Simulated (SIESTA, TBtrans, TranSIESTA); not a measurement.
# Transport through Ge chain with one bond drawn out by 2.0 Å

How does Ge chain with one bond drawn out by 2.0 Å carry current as the voltage rises? The current runs along the third cell vector; the first and last atoms are layers of the leads.

Method: PBE, numerical atomic orbitals (SZP), PseudoDojo norm-conserving files converted to PSML; Green functions with half-infinite leads, in the first sound run; inputs show where later runs differ, in SIESTA 5.4.2, TranSIESTA 5.4.2 and TBtrans 5.4.2.

Most raw output is cut from this account.

## 1. The structure

The cell holds 12 atoms: 12 Ge. Its edges and angles: a = 9.000 Å, b = 9.000 Å, c = 30.200 Å, α = 90.0°, β = 90.0°, γ = 90.0°. Regions: left electrode layer, 4 atoms (4 Ge); scattering region, 4 atoms (4 Ge); right electrode layer, 4 atoms (4 Ge). Vacuum lies along a and b. The structure's axis is c.

As a file:

```xyz
12
Lattice="9.0000 0.0000 0.0000 0.0000 9.0000 0.0000 0.0000 0.0000 30.2000" Properties=species:S:1:pos:R:3
Ge    4.5000    4.5000    1.1750
Ge    4.5000    4.5000    3.5250
Ge    4.5000    4.5000    5.8750
Ge    4.5000    4.5000    8.2250
Ge    4.5000    4.5000   10.5750
Ge    4.5000    4.5000   12.9250
Ge    4.5000    4.5000   17.2750
Ge    4.5000    4.5000   19.6250
Ge    4.5000    4.5000   21.9750
Ge    4.5000    4.5000   24.3250
Ge    4.5000    4.5000   26.6750
Ge    4.5000    4.5000   29.0250
```

## 2. One principal layer of the lead

First the electrode alone: a periodic run of one principal layer, saved for the self-energies. Its Fermi level is the reference for all that follows.

Input file ELEC.fdf:

```
SystemLabel ELEC
NumberOfAtoms 4
NumberOfSpecies 1
%block ChemicalSpeciesLabel
  1 32 Ge
%endblock ChemicalSpeciesLabel
LatticeConstant 1.0 Ang
%block LatticeVectors
  9.000000 0.000000 0.000000
  0.000000 9.000000 0.000000
  0.000000 0.000000 9.400000
%endblock LatticeVectors
AtomicCoordinatesFormat Ang
%block AtomicCoordinatesAndAtomicSpecies
  4.500000 4.500000 1.175000 1
  4.500000 4.500000 3.525000 1
  4.500000 4.500000 5.875000 1
  4.500000 4.500000 8.225000 1
%endblock AtomicCoordinatesAndAtomicSpecies
XC.Functional GGA
XC.Authors PBE
PAO.BasisSize SZP
PAO.EnergyShift 0.01 Ry
PAO.SplitNorm 0.15
Mesh.Cutoff 250 Ry
ElectronicTemperature 300 K
Spin non-polarized
MaxSCFIterations 200
SCF.MustConverge true
SCF.DM.Tolerance 0.0001
SCF.H.Tolerance 0.001 eV
SCF.Mixer.Method Pulay
SCF.Mixer.Weight 0.1
SCF.Mixer.History 10
WriteMullikenPop 1
%block kgrid.MonkhorstPack
  1 0 0 0.0
  0 1 0 0.0
  0 0 32 0.0
%endblock kgrid.MonkhorstPack
Diag.ParallelOverK true
TS.HS.Save true
TS.DE.Save true
```

On the command line:

```sh
$ OMP_NUM_THREADS=1 mpirun -n 2 siesta ELEC.fdf > main.lead.out
```

Elapsed: 4.9 s, on 2 MPI ranks of Arm Neoverse V1, shared host; peak memory 0.41 GiB.

Numbers from this step:

```
free energy                                    : -9708.9104 eV
Fermi energy                                   : -4.861 eV
orbitals                                       : 56
largest coupling past the next principal layer : 0 eV
```

SIESTA lists orbital radii in bohr. The longest on the lead's atoms, 7.00 bohr, is 3.70 Å, so two such orbitals overlap up to 7.40 Å; the nearest atoms of layers two apart are 11.75 Å apart. The projectors of the pseudopotentials let the Hamiltonian reach a little farther than the overlap.

A principal layer may touch only the next one. The stored Hamiltonian has no element past the next layer.

## 3. Self-consistent junction, 0 V, case first run

This step: PBE, numerical atomic orbitals (SZP), PseudoDojo norm-conserving files converted to PSML; open system by non-equilibrium Green functions (TranSIESTA 5.4.2).

Now the junction itself. A periodic cycle gives a start, then the density is found from Green functions with open boundaries, summed on a complex contour that starts below the deepest valence shell.

Input file DEV.fdf:

```
SystemLabel DEV
NumberOfAtoms 12
NumberOfSpecies 1
%block ChemicalSpeciesLabel
  1 32 Ge
%endblock ChemicalSpeciesLabel
LatticeConstant 1.0 Ang
%block LatticeVectors
  9.000000 0.000000 0.000000
  0.000000 9.000000 0.000000
  0.000000 0.000000 30.200000
%endblock LatticeVectors
AtomicCoordinatesFormat Ang
%block AtomicCoordinatesAndAtomicSpecies
  4.500000 4.500000 1.175000 1
  4.500000 4.500000 3.525000 1
  4.500000 4.500000 5.875000 1
  4.500000 4.500000 8.225000 1
  4.500000 4.500000 10.575000 1
  4.500000 4.500000 12.925000 1
  4.500000 4.500000 17.275000 1
  4.500000 4.500000 19.625000 1
  4.500000 4.500000 21.975000 1
  4.500000 4.500000 24.325000 1
  4.500000 4.500000 26.675000 1
  4.500000 4.500000 29.025000 1
%endblock AtomicCoordinatesAndAtomicSpecies
XC.Functional GGA
XC.Authors PBE
PAO.BasisSize SZP
PAO.EnergyShift 0.01 Ry
PAO.SplitNorm 0.15
Mesh.Cutoff 250 Ry
ElectronicTemperature 300 K
Spin non-polarized
MaxSCFIterations 200
SCF.MustConverge true
SCF.DM.Tolerance 0.002
SCF.H.Tolerance 0.03 eV
TS.SCF.DM.Tolerance 0.0001
TS.SCF.H.Tolerance 2.205e-04 Ry
SCF.Mixer.Method Pulay
SCF.Mixer.Weight 0.1
SCF.Mixer.History 10
WriteMullikenPop 1
%block kgrid.MonkhorstPack
  1 0 0 0.0
  0 1 0 0.0
  0 0 5 0.0
%endblock kgrid.MonkhorstPack
%block TS.Elecs
  Left
  Right
%endblock TS.Elecs
%block TS.Elec.Left
  HS ELEC.TSHS
  DM-init bulk
  chemical-potential Left
  semi-inf-direction -A3
  electrode-position 1
  bulk true
  Eta 0.0001 eV
  Out-of-core true
  tbt.Out-of-core false
%endblock TS.Elec.Left
%block TS.Elec.Right
  HS ELEC.TSHS
  DM-init bulk
  chemical-potential Right
  semi-inf-direction +A3
  electrode-position end -1
  bulk true
  Eta 0.0001 eV
  Out-of-core true
  tbt.Out-of-core false
%endblock TS.Elec.Right
%block TS.ChemPots
  Left
  Right
%endblock TS.ChemPots
%block TS.ChemPot.Left
  mu V/2
  contour.eq
    begin
      C-Left
      T-Left
    end
%endblock TS.ChemPot.Left
%block TS.Contour.C-Left
  part circle
  from -50.0 eV + V/2 to -10 kT + V/2
  points 25
  method g-legendre
%endblock TS.Contour.C-Left
%block TS.Contour.T-Left
  part tail
  from prev to inf
  points 10
  method g-fermi
%endblock TS.Contour.T-Left
%block TS.ChemPot.Right
  mu -V/2
  contour.eq
    begin
      C-Right
      T-Right
    end
%endblock TS.ChemPot.Right
%block TS.Contour.C-Right
  part circle
  from -50.0 eV - V/2 to -10 kT - V/2
  points 25
  method g-legendre
%endblock TS.Contour.C-Right
%block TS.Contour.T-Right
  part tail
  from prev to inf
  points 10
  method g-fermi
%endblock TS.Contour.T-Right
TS.Elecs.Neglect.Principal true
TS.Contours.Eq.Pole 2.5 eV
%block TS.Contours.nEq
  neq
%endblock TS.Contours.nEq
%block TS.Contour.nEq.neq
  part line
  from -|V|/2 - 5 kT to |V|/2 + 5 kT
  delta 0.02 eV
  method mid-rule
%endblock TS.Contour.nEq.neq
SaveElectrostaticPotential true
DM.UseSaveDM true
SolutionMethod transiesta
TS.Voltage 0 eV
TS.SCF.dQ.Converge false
TS.Contours.nEq.Eta 0.005 eV
```

On the command line:

```sh
$ OMP_NUM_THREADS=1 mpirun -n 2 siesta DEV.fdf > main.scf0.out
```

Run time: 37 s. Hardware: 2 MPI ranks; peak memory 0.66 GiB.

This step gave:

```
orbitals                         : 168
excess charge of the open region : -0.0242 e
```

The open region is not held to a fixed charge; it ends 0.024 electron under neutrality, which is small.

## 4. T(E) at 0 V, case first run

This step: PBE, numerical atomic orbitals (SZP), PseudoDojo norm-conserving files converted to PSML; open system by non-equilibrium Green functions (TBtrans 5.4.2).

T(E) comes from the Green function of the saved Hamiltonian with both leads attached, energy by energy.

Input file TBT.fdf:

```
TS.Voltage 0 eV
%block TBT.k
  1 0 0 0.0
  0 1 0 0.0
  0 0 1 0.0
%endblock TBT.k
%block TBT.Contour.line
  from -2.0125 eV to 2.0125 eV
  delta 0.025 eV
  method mid-rule
%endblock TBT.Contour.line
TBT.T.Bulk true
TBT.DOS.Gf true
TBT.T.Eig 3
TBT.Elecs.Eta 0.0001 eV
TBT.DOS.A true
TBT.Current.Orb true
%include DEV.fdf
```

On the command line:

```sh
$ OMP_NUM_THREADS=1 mpirun -n 2 tbtrans TBT.fdf > main.tbt0.out
```

The job ended after 3.2 s (2 MPI ranks; peak memory 0.18 GiB).

Numbers from this step:

- transmission at the Fermi level: 0.1212
- open channels of the lead: 2.999
- conductance: 0.1212 G₀
- thermopower: -1.885 μV/K

One spin. Transmission against energy, zero at the Fermi level:

```
energy (eV)  transmission
     -2.000        0.0383
     -1.800        0.0418
     -1.600        0.0457
     -1.400        0.0498
     -1.200        0.0543
     -1.000        0.0612
     -0.800        0.0719
     -0.600        0.0865
     -0.400         0.102
     -0.200         0.114
      0.000         0.121
      0.200         0.127
      0.400         0.132
      0.600         0.138
      0.800         0.144
      1.000         0.152
      1.200         0.160
      1.400         0.170
      1.600         0.180
      1.800         0.191
      2.000         0.203
```

Mulliken DOS an atom, one spin over height of the atomic layer and energy from the Fermi level.

Values in states/eV, 22 rows by 4 columns, each cell a mean:
```
0.286 0.392 0.392 0.286
0.236 0.407 0.407 0.236
0.188 0.426 0.426 0.188
0.148 0.448 0.448 0.148
0.113 0.475 0.475 0.113
0.090 0.507 0.507 0.090
0.079 0.546 0.546 0.079
0.088 0.596 0.596 0.088
0.121 0.653 0.653 0.121
0.191 0.719 0.719 0.191
0.309 0.791 0.791 0.309
0.482 0.855 0.855 0.482
0.694 0.881 0.881 0.694
0.879 0.836 0.836 0.879
0.951 0.706 0.706 0.951
0.843 0.507 0.507 0.843
0.554 0.300 0.300 0.554
0.117 0.117 0.117 0.117
0.048 0.093 0.093 0.048
0.047 0.093 0.093 0.047
0.047 0.093 0.093 0.047
0.048 0.093 0.093 0.048
```
Columns: height of the atomic layer (Å) from 10.6 to 19.6 (not evenly spaced); rows upwards: energy from the Fermi level (eV) from -2 to 2.

One spin. The open channels of the lead by energy, zero at the Fermi level:

energy (eV), open channels of the lead and a bar from the least value:
```
   -2.000       1.00 
   -1.800       1.00 
   -1.600       1.00 
   -1.400       1.00 
   -1.200       1.00 
   -1.000       3.00 ##############################
   -0.800       3.00 ##############################
   -0.600       3.00 ##############################
   -0.400       3.00 ##############################
   -0.200       3.00 ##############################
    0.000       3.00 ##############################
    0.200       3.00 ##############################
    0.400       3.00 ##############################
    0.600       3.00 ##############################
    0.800       3.00 ##############################
    1.000       3.00 ##############################
    1.200       3.00 ##############################
    1.400       3.00 ##############################
    1.600       3.00 ##############################
    1.800       3.00 ##############################
    2.000       3.00 ##############################
```

One spin; device region. Table of density of states, device by energy, zero at the Fermi level; read off at these points:

```
energy (eV)  density of states, device (states/eV)
      -2.00                                  0.281
      -1.80                                  0.281
      -1.60                                  0.281
      -1.40                                  0.282
      -1.20                                  0.284
      -1.00                                   1.80
      -0.80                                   2.84
      -0.60                                   3.41
      -0.50                                   3.47
      -0.40                                   3.39
      -0.20                                   2.96
       0.00                                   2.43
       0.20                                   1.96
       0.40                                   1.62
       0.60                                   1.40
       0.80                                   1.26
       1.00                                   1.19
       1.20                                   1.18
       1.40                                   1.19
       1.60                                   1.24
       1.80                                   1.31
       2.00                                   1.39
```

The eigenchannel transmission by energy, zero at the Fermi level:

```
energy (eV)  channel 1  channel 2 = channel 3
     -2.000     0.0383                4.3e-12
     -1.900     0.0400                4.3e-12
     -1.800     0.0418                4.2e-12
     -1.700     0.0437                4.1e-12
     -1.600     0.0457                3.9e-12
     -1.500     0.0477                3.6e-12
     -1.400     0.0498                3.1e-12
     -1.300     0.0520                2.5e-12
     -1.200     0.0543                2.6e-11
     -1.100     0.0566                 2.9e-4
     -1.000     0.0590                0.00109
     -0.900     0.0615                0.00228
     -0.800     0.0640                0.00395
     -0.700     0.0666                0.00610
     -0.600     0.0693                0.00861
     -0.500     0.0721                 0.0112
     -0.400     0.0749                 0.0135
     -0.300     0.0778                 0.0153
     -0.200     0.0807                 0.0165
     -0.100     0.0838                 0.0170
      0.000     0.0869                 0.0172
      0.100     0.0900                 0.0170
      0.200     0.0932                 0.0167
      0.300     0.0965                 0.0164
      0.400     0.0999                 0.0160
      0.500      0.103                 0.0157
      0.600      0.107                 0.0155
      0.700      0.110                 0.0153
      0.800      0.114                 0.0153
      0.900      0.117                 0.0153
      1.000      0.121                 0.0154
      1.100      0.125                 0.0156
      1.200      0.128                 0.0159
      1.300      0.132                 0.0163
      1.400      0.136                 0.0168
      1.500      0.140                 0.0173
      1.600      0.144                 0.0180
      1.700      0.148                 0.0187
      1.800      0.152                 0.0195
      1.900      0.156                 0.0204
      2.000      0.160                 0.0214
```

The conductance is 0.121 G0. The largest eigenchannels at the Fermi level pass 0.087, 0.017 and 0.017. The thermopower is negative, since T(E) rises through the Fermi level. By hand: With G0 = 2e²/h = 77.48 µS, G = 0.121 × 77.48 µS = 9.39 µS, a resistance of 107 kΩ. Mott's formula S = −(π²k²T/3e) d ln T/dE has the factor 7.33 µV/K × eV at 300 K; T(−0.05 eV) = 0.1196 and T(+0.05 eV) = 0.1227 give a slope of 0.254 per eV and S ≈ -1.86 µV/K, against -1.88 from the full integral. The shot noise follows from the channels: F = ΣT(1 − T)/ΣT = 0.113 / 0.121 = 0.93.

## 5. The open system under bias, bias 0.2 V

This step: PBE, numerical atomic orbitals (SZP), PseudoDojo norm-conserving files converted to PSML; open system by non-equilibrium Green functions (TranSIESTA 5.4.2).

The lower lead's level is set to +0.1 eV and the upper one's to -0.1 eV. The run starts from the density of the voltage before, since a large jump in bias often fails to converge.

DEV.fdf: that of step 3 with these lines changed.

```diff
@@ -35,3 +35,3 @@
 Spin non-polarized
-MaxSCFIterations 200
+MaxSCFIterations 120
 SCF.MustConverge true
@@ -40,6 +40,6 @@
 TS.SCF.DM.Tolerance 0.0001
-TS.SCF.H.Tolerance 2.205e-04 Ry
+TS.SCF.H.Tolerance 3.675e-04 Ry
 SCF.Mixer.Method Pulay
 SCF.Mixer.Weight 0.1
-SCF.Mixer.History 10
+SCF.Mixer.History 4
 WriteMullikenPop 1
@@ -134,3 +134,3 @@
 SolutionMethod transiesta
-TS.Voltage 0 eV
+TS.Voltage 0.2 eV
 TS.SCF.dQ.Converge false
```

On the command line:

```sh
$ OMP_NUM_THREADS=1 mpirun -n 2 siesta DEV.fdf > main.scf0.2.out
```

Elapsed: 17 s, on 2 MPI ranks; peak memory 0.66 GiB.

This step gave:

- excess charge of the open region: -0.0241 e

Electrostatic, mean over the points within 1.5 Å of the atoms' projections. The potential energy less that at 0 V, bias 0.2 V by z:

```
z (Å)  potential energy less that at 0 V, bias 0.2 V (eV)
    0                                              0.1000
    1                                              0.0984
    2                                              0.0968
    3                                              0.0953
    4                                              0.0938
    5                                              0.0926
    6                                              0.0919
    7                                              0.0925
    8                                              0.0946
    9                                              0.0955
   10                                              0.0979
   11                                              0.0978
   12                                               0.108
   13                                               0.113
   14                                              0.0785
   15                                             0.00762
   16                                             -0.0654
   17                                              -0.110
   18                                              -0.109
   19                                             -0.0987
   20                                             -0.0978
   21                                             -0.0957
   22                                             -0.0950
   23                                             -0.0931
   24                                             -0.0923
   25                                             -0.0929
   26                                             -0.0941
   27                                             -0.0956
   28                                             -0.0971
   29                                             -0.0987
   30                                              -0.100
```

The open region is not held to a fixed charge; it ends 0.024 electron under neutrality, which is small.

## 6. Transmission and current under bias, bias 0.2 V

This step: PBE, numerical atomic orbitals (SZP), PseudoDojo norm-conserving files converted to PSML; open system by non-equilibrium Green functions (TBtrans 5.4.2).

The transmission is formed anew from the Hamiltonian under bias, and the current is its integral weighted by the difference of the leads' Fermi functions.

TBT.fdf: that of step 4 with these lines changed.

```diff
@@ -1,2 +1,2 @@
-TS.Voltage 0 eV
+TS.Voltage 0.2 eV
 %block TBT.k
```

On the command line:

```sh
$ OMP_NUM_THREADS=1 mpirun -n 2 tbtrans TBT.fdf > main.tbt0.2.out
```

Run time: 2.5 s. Hardware: 2 MPI ranks; peak memory 0.19 GiB.

This step gave:

```yaml
transmission_at_the_fermi_level: 0.1209
current: 1.87e-6 A, both spins
```

One spin; bias 0.2 V. Table of transmission by energy, zero at the mean Fermi level:

energy (eV), transmission and a bar from the least value:
```
   -2.000      0.038 
   -1.800      0.042 #
   -1.600      0.046 #
   -1.400      0.050 ##
   -1.200      0.054 ###
   -1.000      0.061 ####
   -0.800      0.072 ######
   -0.600      0.086 #########
   -0.400      0.101 ###########
   -0.200      0.113 ##############
    0.000      0.121 ###############
    0.200      0.127 ################
    0.400      0.132 #################
    0.600      0.138 ##################
    0.800      0.144 ###################
    1.000      0.152 #####################
    1.200      0.160 ######################
    1.400      0.170 ########################
    1.600      0.180 ##########################
    1.800      0.191 ############################
    2.000      0.203 ##############################
```

The current is 1.87 μA for both spins, so I/V is 0.121 G0. TBtrans prints one spin, half of that. By hand: Landauer's sum over the window from -0.1 to 0.1 eV: T at five even points is 0.117, 0.119, 0.121, 0.122, 0.124, Simpson's rule gives a mean of 0.121, and I ≈ 77.48 µS × 0.121 × 0.2 V = 1.87 μA, with sharp Fermi edges.

(Continued in part 2 of 3.)

[Logs are printed without paths, hosts, clocks, repeated set-up lines and the standing remarks that a program may print on its own settings, such as how far it seeks lower states.]

[Hosts, paths, dates, database ids (printed as entryN), source tags and the programs' standing remarks are cut or masked in the printed files.]
